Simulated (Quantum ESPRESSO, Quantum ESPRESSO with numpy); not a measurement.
## Band extrema and thermoelectric coefficients of AlN

Wanted: the gap, valleys, effective masses and constant-relaxation-time transport of AlN.

Method: DFT PBEsol, scalar-relativistic, plane waves, GBRV ultrasoft pseudopotentials, in Quantum ESPRESSO 7.5.

Most raw output is cut from this account.

The structure was built from a prototype and need not be the compound's stable phase.

## (1) Starting point

The structure is cubic, space group Fm-3m (No. 225). Conventional cell: a = 4.050 Å, b = 4.050 Å, c = 4.050 Å, α = 90.00°, β = 90.00°, γ = 90.00°. Nearest to Al lie 6 N at 2.02 Å. Nearest to N lie 6 Al at 2.02 Å. Farther neighbours and most contacts between anions are not listed.

As a file:

```cif
data_structure
_symmetry_space_group_name_H-M 'P 1'
_symmetry_Int_Tables_number 1
_cell_length_a 2.8638
_cell_length_b 2.8638
_cell_length_c 2.8638
_cell_angle_alpha 60.000
_cell_angle_beta 60.000
_cell_angle_gamma 60.000
_cell_volume 16.61
loop_
_atom_site_label
_atom_site_type_symbol
_atom_site_fract_x
_atom_site_fract_y
_atom_site_fract_z
_atom_site_occupancy
Al1 Al 0.00000 0.00000 0.00000 1
N2 N 0.50000 0.50000 0.50000 1
```

## (2) A first look on a coarse mesh

A cheap first run: it tells metal from semiconductor and sets the mesh and the occupations of what follows.

Input file probe.in:

```
&CONTROL
  calculation = 'scf'
  prefix      = 'x'
  outdir      = './tmp'
  pseudo_dir  = './pseudo'
  tprnfor     = .true.
  tstress     = .true.
  verbosity   = 'high'
/
&SYSTEM
  ibrav       = 0
  nat         = 2
  ntyp        = 2
  ecutwfc     = 45.0
  ecutrho     = 270.0
  occupations = 'smearing'
  smearing    = 'gaussian'
  degauss     = 0.01
/
&ELECTRONS
  conv_thr         = 1.0d-07
  mixing_beta      = 0.7
  electron_maxstep = 100
/
ATOMIC_SPECIES
 Al     26.9815  Al.upf
 N      14.0070  N.upf
CELL_PARAMETERS angstrom
     0.000000000    2.025000000    2.025000000
     2.025000000    0.000000000    2.025000000
     2.025000000    2.025000000    0.000000000
ATOMIC_POSITIONS crystal
 Al     0.000000000   0.000000000   0.000000000
 N      0.500000000   0.500000000   0.500000000
K_POINTS automatic
 8 8 8 0 0 0
```

Started as:

```console
$ OMP_NUM_THREADS=1 mpirun -n 8 pw.x -nk 8 -in probe.in > probe.out
```

The job ended after 1.4 s (8 MPI ranks of Arm Neoverse V1, shared host; peak memory 0.08 GiB).

Numbers from this step:

```yaml
free_energy: -366.7429 eV
energy_per_atom: -183.3714 eV
volume_per_atom: 8.304 Å³
pressure: -0.251 GPa
gap_on_the_ground_state_mesh: 4.436 eV
```

The cell starts near rest (-0.3 GPa), and the mesh shows a gap of 4.44 eV.

## (3) Relaxation

Band edges move by tens of meV for each per cent of volume, so cell and ions are relaxed before anything is read from the bands.

Input file relax.in:

```
&CONTROL
  calculation   = 'vc-relax'
  prefix        = 'x'
  outdir        = './tmp'
  pseudo_dir    = './pseudo'
  tprnfor       = .true.
  tstress       = .true.
  forc_conv_thr = 2.0d-05
  etot_conv_thr = 1.0d-07
  nstep         = 40
/
&SYSTEM
  ibrav       = 0
  nat         = 2
  ntyp        = 2
  ecutwfc     = 45.0
  ecutrho     = 270.0
  occupations = 'fixed'
  nbnd        = 6
/
&ELECTRONS
  conv_thr         = 1.0d-11
  mixing_beta      = 0.7
  electron_maxstep = 100
/
&IONS
/
&CELL
  press_conv_thr = 0.1
/
ATOMIC_SPECIES
 Al     26.9815  Al.upf
 N      14.0070  N.upf
CELL_PARAMETERS angstrom
     0.000000000    2.025000000    2.025000000
     2.025000000    0.000000000    2.025000000
     2.025000000    2.025000000    0.000000000
ATOMIC_POSITIONS crystal
 Al     0.000000000   0.000000000   0.000000000
 N      0.500000000   0.500000000   0.500000000
K_POINTS automatic
 8 8 8 0 0 0
```

Started as:

```console
$ OMP_NUM_THREADS=1 mpirun -n 8 pw.x -nk 8 -in relax.in > relax.out
```

Elapsed: 3.2 s, on 8 MPI ranks; peak memory 0.08 GiB; 24 s of CPU time.

Little changed from the start: no atom moved by 0.005 Å and no cell edge by 0.1 %.

This step gave:

| Item | Value |
| --- | --- |
| volume per atom | 8.298 Å³ |
| pressure | 0 GPa |
| gap on the ground-state mesh | 4.444 eV |

## (4) Ground state

The self-consistent density of the unstrained cell, on which its band runs build.

Input file scf.in:

```
&CONTROL
  calculation = 'scf'
  prefix      = 'x'
  outdir      = './tmp'
  pseudo_dir  = './pseudo'
  tprnfor     = .true.
  tstress     = .true.
/
&SYSTEM
  ibrav       = 0
  nat         = 2
  ntyp        = 2
  ecutwfc     = 45.0
  ecutrho     = 270.0
  occupations = 'fixed'
  nbnd        = 6
/
&ELECTRONS
  conv_thr         = 1.0d-12
  mixing_beta      = 0.7
  electron_maxstep = 100
/
ATOMIC_SPECIES
 Al     26.9815  Al.upf
 N      14.0070  N.upf
CELL_PARAMETERS angstrom
     0.000000000    2.024501663    2.024501663
     2.024501663    0.000000000    2.024501663
     2.024501663    2.024501663    0.000000000
ATOMIC_POSITIONS crystal
 Al     0.000000000   0.000000000   0.000000000
 N      0.500000000   0.500000000   0.500000000
K_POINTS automatic
 8 8 8 0 0 0
```

Started as:

```console
$ OMP_NUM_THREADS=1 mpirun -n 8 pw.x -nk 8 -in scf.in > scf.out
```

It took 1.5 s on 8 MPI ranks; peak memory 0.08 GiB; 11 s of CPU time.

At this level the gap is 4.44 eV on the k-mesh of the self-consistent run, which can miss the band edges.

## (5) Bands over the whole zone

A mesh of 18×18×18 points at fixed density shows where the extrema lie and feeds the interpolation.

Input file nscf.in:

```
&CONTROL
  verbosity = 'high'
  calculation = 'nscf'
  prefix      = 'x'
  outdir      = './tmp'
  pseudo_dir  = './pseudo'
/
&SYSTEM
  nbnd = 12
  ibrav       = 0
  nat         = 2
  ntyp        = 2
  ecutwfc     = 45.0
  ecutrho     = 270.0
  occupations = 'fixed'
/
&ELECTRONS
  diago_full_acc = .true.
  diago_thr_init = 1.0d-9
  conv_thr         = 1.0d-12
  mixing_beta      = 0.7
  electron_maxstep = 100
/
ATOMIC_SPECIES
 Al     26.9815  Al.upf
 N      14.0070  N.upf
CELL_PARAMETERS angstrom
     0.000000000    2.024501663    2.024501663
     2.024501663    0.000000000    2.024501663
     2.024501663    2.024501663    0.000000000
ATOMIC_POSITIONS crystal
 Al     0.000000000   0.000000000   0.000000000
 N      0.500000000   0.500000000   0.500000000
K_POINTS automatic
 18 18 18 0 0 0
```

Started as:

```console
$ OMP_NUM_THREADS=1 mpirun -n 8 pw.x -nk 8 -in nscf.in > nscf.out
```

It took 2.6 s on 8 MPI ranks; peak memory 0.08 GiB; 20 s of CPU time.

This step gave:

```
gap on the band mesh : 4.444 eV
```

## (6) Bands along a path

Eigenvalues along a path through the zone show the dispersion between the points of the mesh.

A path through the symmetry points, for the eye.

bands.in, as its differences from nscf.in of step 5:

```diff
@@ -2,3 +2,3 @@
   verbosity = 'high'
-  calculation = 'nscf'
+  calculation = 'bands'
   prefix      = 'x'
@@ -33,3 +33,12 @@
  N      0.500000000   0.500000000   0.500000000
-K_POINTS automatic
- 18 18 18 0 0 0
+K_POINTS crystal
+ 50
+   0.000000000  0.000000000  0.000000000 1
+   0.062500000  0.000000000  0.062500000 1
+   0.125000000  0.000000000  0.125000000 1
+   0.187500000  0.000000000  0.187500000 1
+   0.250000000  0.000000000  0.250000000 1
+   0.312500000  0.000000000  0.312500000 1
+   0.375000000  0.000000000  0.375000000 1
+   0.437500000  0.000000000  0.437500000 1
+      [... 42 more points cut here ...]
```

Started as:

```console
$ OMP_NUM_THREADS=1 mpirun -n 8 pw.x -nk 8 -in bands.in > bands.out
```

The job ended after 1.4 s (8 MPI ranks; peak memory 0.08 GiB).

The electronic bands at the labelled points (eV, zero at the Fermi or highest occupied level of the dense run; v1 is the highest filled band, c1 the lowest empty one):

```tsv
point	v3	v2	v1	c1	c2
Γ	0.00	0.00	0.00	5.59	12.03
halfway	-3.80	-1.64	-1.64	7.36	7.57
X	-7.46	-2.83	-2.83	4.44	5.20
halfway	-7.24	-3.85	-2.69	4.91	6.44
U	-6.59	-5.50	-2.30	5.70	9.12
jump to K	-6.59	-5.50	-2.30	5.70	9.12
halfway	-4.64	-2.66	-0.56	8.42	9.81
Γ	0.00	0.00	0.00	5.59	12.03
halfway	-4.35	-0.57	-0.57	6.77	10.99
L	-8.35	-1.04	-1.04	6.01	10.78
halfway	-7.47	-3.71	-1.97	8.30	8.37
W	-5.76	-5.76	-3.93	7.93	10.60
halfway	-7.02	-3.96	-3.43	5.91	7.06
X	-7.46	-2.83	-2.83	4.44	5.20
```

The path shows an indirect gap of 4.44 eV (valence top at Γ, conduction bottom at X). The least direct gap is 5.59 eV.

## (7) Effective masses

Central differences along 13 directions give the curvature at each extremum. Two step lengths are used, which the caption names.

Edit bands.in of step 6 so:

```diff
@@ -34,11 +34,11 @@
 K_POINTS crystal
- 50
-   0.000000000  0.000000000  0.000000000 1
-   0.062500000  0.000000000  0.062500000 1
-   0.125000000  0.000000000  0.125000000 1
-   0.187500000  0.000000000  0.187500000 1
-   0.250000000  0.000000000  0.250000000 1
-   0.312500000  0.000000000  0.312500000 1
-   0.375000000  0.000000000  0.375000000 1
-   0.437500000  0.000000000  0.437500000 1
-      [... 42 more points cut here ...]
+ 106
+   0.000000000 -0.500000000 -0.500000000 1
+   0.000000000 -0.487111622 -0.487111622 1
+   0.012888378 -0.500000000 -0.487111622 1
+   0.012888378 -0.487111622 -0.500000000 1
+   0.009113459 -0.490886541 -0.481773081 1
+  -0.009113459 -0.490886541 -0.500000000 1
+   0.009113459 -0.481773081 -0.490886541 1
+  -0.009113459 -0.500000000 -0.490886541 1
+      [... 98 more points cut here ...]
```

The job ended after 2.1 s (8 MPI ranks; peak memory 0.08 GiB).

Numbers from this step:

- gap: 4.444 eV
- least direct gap at the extrema: 5.591 eV

Principal masses from central differences at 0.008 and 0.03 1/Å; none where several bands meet, where no mass tensor could be fitted or where the gap at the point is too small for a parabola; 0.04 and 0.08 1/Å away from Γ, extrapolated to zero step, since the plane-wave count jumps with k. Band extrema:

```tsv
band	point	k1	k2	k3	valleys in the zone	degeneracy	E - E_VBM (eV)	direct gap there (eV)	m1 (m_e)	m2 (m_e)	m3 (m_e)	DOS mass of one valley (m_e)	conductivity mass (m_e)	non-parabolicity (1/eV)
conduction	X	0	-0.5	-0.5	3	1	4.444	7.27	0.334	0.334	0.587	0.403	0.39	-
valence	Γ	0	0	0	1	3	0	5.591	-	-	-	-	-	-
```

Cartesian directions of the cell. Directional masses, by row:

```tsv
band	point	branch from the edge	offset from the edge (eV)	m along 100 (m_e)	m along 010 (m_e)	m along 001 (m_e)	m along 110 (m_e)	m along 101 (m_e)	m along 011 (m_e)	m along 111 (m_e)
conduction	X	1	0	0.587	0.334	0.334	0.426	0.426	0.335	0.39
valence	Γ	1	0	0.913	0.913	0.913	7.15	7.15	7.15	2.19
valence	Γ	2	0	0.913	0.913	0.913	0.912	0.912	0.912	2.19
valence	Γ	3	0	0.333	0.333	0.333	0.253	0.253	0.253	0.234
```

Band alignment, in eV, zero at the valence-band maximum:

```tsv
	energy (eV)
conduction X	4.44
valence Γ	0.00
valence Γ	0.00
valence Γ	0.00
```

The refined gap is 4.444 eV, within a few meV of the value on the ground-state mesh. The valence top is threefold here, which spin–orbit coupling would split.

## (8) Transport from the interpolated bands

Boltzmann transport with one relaxation time: doping only moves the chemical potential, and τ drops out of the Seebeck and Hall coefficients.

This step: DFT PBEsol, scalar-relativistic, plane waves, GBRV ultrasoft pseudopotentials (Quantum ESPRESSO with numpy post-processing).

Numbers from this step:

```yaml
hole_density_of_states_mass_at_300_k: 3.16 m_e, all valleys
electron_density_of_states_mass_at_300_k: 0.812 m_e, all valleys; rough where light
gap_used: 4.444 eV
```

Rigid bands, constant relaxation time; rows that the mesh does not resolve are left out; x, y and z agree. Transport, by row, the first 40 of 48 rows:

```tsv
T (K)	doping (cm^-3, + holes)	mu - E_VBM (eV)	S x (uV/K)	sigma/tau x (1/(Ω m s))	kappa_e/tau x (W/(m K s))	S² sigma/tau x (W/(m K² s))	R_H, B along z (cm³/C)	Lorenz number (1e-8 V²/K²)	conductivity mass (m_e)	minority/majority carriers	mean S with tau ~ 1/DOS (uV/K)
300	-1.00e21	4.815	-30.3	5.67e19	4.11e14	5.21e10	-0.0054	2.42	0.497	1.80e-82	-15.3
300	-3.00e20	4.621	-62	1.83e19	1.27e14	7.05e10	-0.0196	2.31	0.461	1.10e-78	-37
300	-1.00e20	4.529	-109.9	6.48e18	4.21e13	7.84e10	-0.0598	2.16	0.435	1.20e-76	-71.5
300	-3.00e19	4.47	-187.2	2.05e18	1.23e13	7.19e10	-0.2	1.99	0.412	3.70e-75	-132.5
300	-1.00e19	4.433	-272.5	6.98e17	4.02e12	5.19e10	-0.601	1.92	0.403	4.70e-74	-211.4
300	-3.00e18	4.399	-372.6	2.11e17	1.20e12	2.93e10	-2	1.89	0.4	5.90e-73	-309.3
300	-1.00e18	4.37	-466.2	7.06e16	3.98e11	1.53e10	-6.01	1.88	0.399	5.50e-72	-402.2
300	-1.00e17	4.31	-664.1	7.07e15	3.98e10	3.12e9	-60.1	1.88	0.399	5.60e-70	-599.9
300	1.00e17	0.1874	866.8	2.93e15	1.54e10	2.20e9	60.9	1.75	0.963	5.60e-70	810.1
300	1.00e18	0.1278	668.4	2.93e16	1.54e11	1.31e10	6.09	1.75	0.963	5.60e-72	611.8
300	3.00e18	0.0993	573.8	8.78e16	4.62e11	2.89e10	2.03	1.75	0.962	6.20e-73	517.5
300	1.00e19	0.0678	470.3	2.93e17	1.54e12	6.49e10	0.607	1.75	0.961	5.50e-74	414.9
300	3.00e19	0.0384	376.3	8.83e17	4.63e12	1.25e11	0.201	1.75	0.958	5.90e-75	323.5
300	1.00e20	0.0037	274.6	2.97e18	1.55e13	2.24e11	0.0593	1.74	0.948	4.60e-76	229.8
300	3.00e20	-0.0342	184	9.06e18	4.81e13	3.07e11	0.0191	1.77	0.934	3.60e-77	154.3
300	1.00e21	-0.0986	93.4	3.00e19	1.84e14	2.62e11	0.00541	2.04	0.939	8.90e-79	73.8
600	-1.00e21	4.808	-60.8	5.63e19	7.89e14	2.08e11	-0.00534	2.33	0.5	1.80e-41	-31.8
600	-3.00e20	4.608	-114.8	1.81e19	2.33e14	2.39e11	-0.0193	2.15	0.467	2.90e-39	-74.1
600	-1.00e20	4.502	-185.3	6.28e18	7.63e13	2.16e11	-0.0591	2.03	0.449	6.80e-38	-134.6
600	-3.00e19	4.42	-277.8	1.93e18	2.26e13	1.49e11	-0.198	1.95	0.438	1.10e-36	-219.9
600	-1.00e19	4.358	-368.9	6.49e17	7.50e12	8.83e10	-0.596	1.93	0.434	1.10e-35	-308.3
600	-3.00e18	4.293	-471.3	1.95e17	2.25e12	4.34e10	-1.99	1.92	0.433	1.30e-34	-409.8
600	-1.00e18	4.236	-565.6	6.52e16	7.48e11	2.08e10	-5.97	1.91	0.432	1.20e-33	-503.8
600	-1.00e17	4.117	-763.9	6.52e15	7.48e10	3.80e9	-59.7	1.91	0.432	1.20e-31	-701.9
600	1.00e17	0.4341	942.6	2.95e15	3.00e10	2.62e9	55.4	1.7	0.956	1.20e-31	904.4
600	1.00e18	0.315	744.2	2.95e16	3.00e11	1.63e10	5.54	1.7	0.956	1.20e-33	706
600	3.00e18	0.2581	649.6	8.84e16	9.00e11	3.73e10	1.85	1.7	0.956	1.30e-34	611.4
600	1.00e19	0.1956	545.9	2.95e17	3.00e12	8.78e10	0.554	1.7	0.956	1.20e-35	507.8
600	3.00e19	0.1381	451.4	8.84e17	9.04e12	1.80e11	0.184	1.7	0.956	1.30e-36	413.7
600	1.00e20	0.0733	348.2	2.95e18	3.04e13	3.57e11	0.0551	1.72	0.956	1.10e-37	311.8
600	3.00e20	0.0091	255.2	8.84e18	9.35e13	5.76e11	0.0181	1.76	0.957	1.10e-38	221.3
600	1.00e21	-0.0791	158.8	2.91e19	3.35e14	7.33e11	0.00529	1.92	0.969	5.70e-40	127.9
900	-1.00e21	4.795	-90.1	5.58e19	1.15e15	4.53e11	-0.00528	2.29	0.505	1.20e-27	-49.5
900	-3.00e20	4.583	-157.4	1.78e19	3.33e14	4.40e11	-0.0189	2.08	0.476	6.00e-26	-107.5
900	-1.00e20	4.458	-237.2	6.09e18	1.09e14	3.43e11	-0.058	1.99	0.463	9.00e-25	-180.8
900	-3.00e19	4.35	-334.7	1.85e18	3.25e13	2.08e11	-0.195	1.95	0.456	1.20e-23	-274.7
900	-1.00e19	4.26	-427.5	6.20e17	1.08e13	1.13e11	-0.585	1.94	0.454	1.20e-22	-366.1
900	-3.00e18	4.165	-530.5	1.86e17	3.24e12	5.25e10	-1.95	1.93	0.453	1.30e-21	-468.7
900	-1.00e18	4.08	-625	6.22e16	1.08e12	2.43e10	-5.86	1.93	0.453	1.20e-20	-563.1
900	-1.00e17	3.901	-823.3	6.22e15	1.08e11	4.22e9	-58.6	1.93	0.453	1.20e-18	-761.3
```

Mean of the diagonal. Table of Seebeck coefficient by p-type doping:

```tsv
p-type doping (cm^-3)	300 K (μV/K)	600 K (μV/K)	900 K (μV/K)
1.0e17	867	943	991
1.0e18	668	744	792
3.0e18	574	650	698
1.0e19	470	546	594
3.0e19	376	451	499
1.0e20	275	348	396
3.0e20	184	255	303
1.0e21	93.4	159	204
```

The density of states by energy, zero at the valence-band maximum; read off at these points:

```tsv
energy (eV)	density of states (states/eV/cell)
-1.500	1.21
-1.250	1.20
-1.060	1.26
-1.000	1.05
-0.750	0.706
-0.500	0.543
-0.250	0.372
0.000	0.0355
0.250	0
0.500	0
0.750	0
1.000	0
1.250	0
1.500	0
1.750	0
2.000	0
2.250	0
2.500	0
2.750	0
3.000	0
3.250	0
3.500	0
3.750	0
4.000	0
4.250	0
4.500	0.021
4.750	0.0672
5.000	0.111
5.250	0.180
5.500	0.23
5.750	0.284
```

Settings: bands on 18×18×18 points, 1247 star functions (5 a point), sums on 108×108×108; no shift of the gap.

The thermal density-of-states mass of electrons, 0.81 mₑ, agrees with 0.84 mₑ from the curvature and the valley count.

## (9) Results

| Item | Value |
| --- | --- |
| gap | 4.444 eV, indirect |
| valence-band maximum | Γ |
| conduction-band minimum | X |
| electron masses (mₑ) | 0.334, 0.334, 0.587 |
| electron valleys | 3 |
| hole masses along [100], from the top branch down (mₑ) | 0.913, 0.913, 0.333 |
| hole masses along [111], from the top branch down (mₑ) | 2.19, 2.19, 0.234 |
| Seebeck coefficient at 300 K, n-type 1e19 cm⁻³ (x, y, z) | -272, -272, -272 µV/K |
| Seebeck coefficient at 300 K, p-type 1e19 cm⁻³ (x, y, z) | 470, 470, 470 µV/K |

**Reading.** AlN has an indirect gap of 4.44 eV at this level, from Γ to X, with conductivity masses of 0.39 mₑ (from the curvature) for electrons and 0.96 mₑ (thermal average) for holes. The conduction valley is anisotropic: its heaviest mass is 1.8 times its lightest. The valence top is 3-fold degenerate, so holes have several branches whose masses depend on direction. At 1e20 cm⁻³ and 300 K the power factor over τ is larger for holes, by a factor of 2.9; equal relaxation times are assumed, which favours heavy bands. Between 1e17 and 1e18 cm⁻³ the Seebeck coefficient of holes falls by 198 µV/K, the (k/e) ln 10 = 198 µV/K a decade of a non-degenerate gas. Semilocal functionals usually give gaps that are too small, and light masses that are too light along with them. Without spin–orbit coupling the valence top is threefold; the coupling would split off one band and change the heavy-hole masses.

[Launcher and loader lines and one remark on files are left out of these logs.]

[Logs are printed without paths, hosts, clocks, repeated set-up lines and the standing remarks that a program may print on its own settings, such as how far it seeks lower states.]

[Hosts, paths, dates, database ids (printed as entryN), source tags and the programs' standing remarks are cut or masked in the printed files.]
